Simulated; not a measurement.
Entries from a set of simulations; values are calculated unless marked as measured.

```
SrHfO3 (model cell, started as cubic perovskite with Hf in the octahedra): phono
1.0
     4.10628    0.00000    0.00000
     0.00000    4.10628    0.00000
     0.00000    0.00000    4.10628
Sr Hf O
1 1 3
Direct
  0.00000 0.00000 0.00000
  0.50000 0.50000 0.50000
  0.50000 0.50000 0.00000
  0.50000 0.00000 0.50000
  0.00000 0.50000 0.50000
# method: DFT PBEsol, scalar-relativistic, plane waves, PAW; PAW set soft_1
# program: unnamed code
# settings of one run: cutoff 420 eV, 8×8×8 k-mesh, 4×4×4 q-mesh, fixed occupations, PAW set soft 1
# cost: 2 runs, 11 min in all on 8 threads of Intel Xeon at 2.70GHz, shared host (the runs of this entry)
# notes: The structure was built from a prototype and need not be the compound’s stable phase. The program’s warnings: vibrations at or below zero. Spin-orbit coupling is left out, which can matter for the heavy elements here. The PAW files were made for PBE and serve the other functionals too. The starting cell was built on a prototype and not taken from a measurement, so the phase need not exist. With the macroscopic field of the longitudinal modes the top of the zone-centre spectrum lies at 752 cm⁻¹, against 588 cm⁻¹ without it. These are harmonic frequencies at zero temperature: anharmonic shifts, linewidths and thermal expansion are left out.
# space group (within 0.01 Å): Pm-3m
# volume per atom: 13.8 Å³
# gap on the k-mesh: 3.72 eV
# highest optical mode at the zone centre (no LO-TO term): 588 cm⁻¹
# top of the zone-centre spectrum with the field: 752 cm⁻¹
# lowest optical zone-centre mode: -58.7 cm⁻¹
# mean high-frequency dielectric constant: 4.47
# largest Born charge (third of the trace): 5.77 e
# lowest mode on the q mesh (acoustic modes at Γ apart): -176 cm⁻¹
# highest frequency on the path or at a solved wavevector: 866 cm⁻¹
# imaginary modes on the 4×4×4 q mesh: yes
```

[Logs are printed without paths, hosts, clocks, repeated set-up lines and the standing remarks that a program may print on its own settings, such as how far it seeks lower states.]

[Hosts, paths, dates, database ids (printed as entryN), source tags and the programs' standing remarks are cut or masked in the printed files.]
